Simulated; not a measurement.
# Calculated records

Y2CO2 MXene monolayer in a perpendicular field. The cell holds 5 atoms: 2 O, 2 Y and 1 C. Its edges and angles: a = 3.512 Å, b = 3.512 Å, c = 23.037 Å, α = 90.0°, β = 90.0°, γ = 120.0°. Vacuum lies along c. The calculation used plane-wave DFT, PBE-D3(BJ), built-in PAW (set soft_1); PAW set soft_1 (and 1 further level or step), with cutoff 420 eV, 18×18×1 k-mesh, smearing width 0.02585 eV, 1 layers, stack Y2CO2 MXene monolayer, PAW set soft 1 in one of its runs. The gap without field is none, the work function, upper face is 5.77 eV and the equivalent conductor thickness, atoms held is 5.95 Å. It took 4 runs, 80 s in all on 2 threads of Intel Xeon Platinum 8559C (Emerald Rapids), shared host (the runs of this entry). The induced dipole equals that of a perfect conductor 5.95 Å thick, while the outer atoms lie 5.04 Å apart. There is no gap over 0.03 eV, with or without the field. The program's warnings: xc potential rough in thin density. The main runs have no spin polarisation; a magnetic state could lie lower and would change these results. Spin-orbit coupling is left out. The MXene's terminations sit over the metal atoms of its far layer; the site over carbon or nitrogen, which some compounds prefer, was not run.

```xyz
5
Lattice="3.5123 0.0000 0.0000 -1.7561 3.0417 0.0000 0.0000 0.0000 23.0370" Properties=species:S:1:pos:R:3
O     0.0000    2.0278    9.0000
Y     1.7561    1.0139    9.7534
C     0.0000    0.0000   11.5185
Y     0.0000    2.0278   13.2836
O     1.7561    1.0139   14.0370
```

Ti2COS MXene monolayer in a perpendicular field. The cell holds 5 atoms: 1 S, 2 Ti, 1 C and 1 O. Its edges and angles: a = 3.078 Å, b = 3.078 Å, c = 22.988 Å, α = 90.0°, β = 90.0°, γ = 120.0°. Vacuum lies along c. The calculation used plane-wave DFT, PBE-D3(BJ), built-in PAW (set soft_1); PAW set soft_1 (and 1 further level or step), with cutoff 420 eV, 18×18×1 k-mesh, smearing width 0.02585 eV, 1 layers, stack Ti2COS MXene monolayer, PAW set soft 1 in one of its runs. The gap without field is none, the work function, upper face is 5.55 eV and the step between the vacuum levels is -0.344 eV. The equivalent conductor thickness, atoms held is 6.51 Å. It took 4 runs, 2.1 min in all on 2 threads of Intel Xeon Platinum 8559C (Emerald Rapids), shared host (the runs of this entry). The induced dipole equals that of a perfect conductor 6.51 Å thick, while the outer atoms lie 4.99 Å apart. The two faces differ: the vacuum level above lies 0.34 eV lower than the one below. The program's warnings: xc potential rough in thin density. There is no gap over 0.03 eV, with or without the field. The first relaxation ran with spin and lost its moment, and the later runs have none; other magnetic states were not tried. The MXene's terminations sit over the metal atoms of its far layer; the site over carbon or nitrogen, which some compounds prefer, was not run.

[Logs are printed without paths, hosts, clocks, repeated set-up lines and the standing remarks that a program may print on its own settings, such as how far it seeks lower states.]

[Hosts, paths, dates, database ids (printed as entryN), source tags and the programs' standing remarks are cut or masked in the printed files.]

[Maps of the electrostatic potential energy from the program leave out the sawtooth potential of an applied field or a dipole correction, so their vacuum need not be flat; planar profiles and work functions include it.]
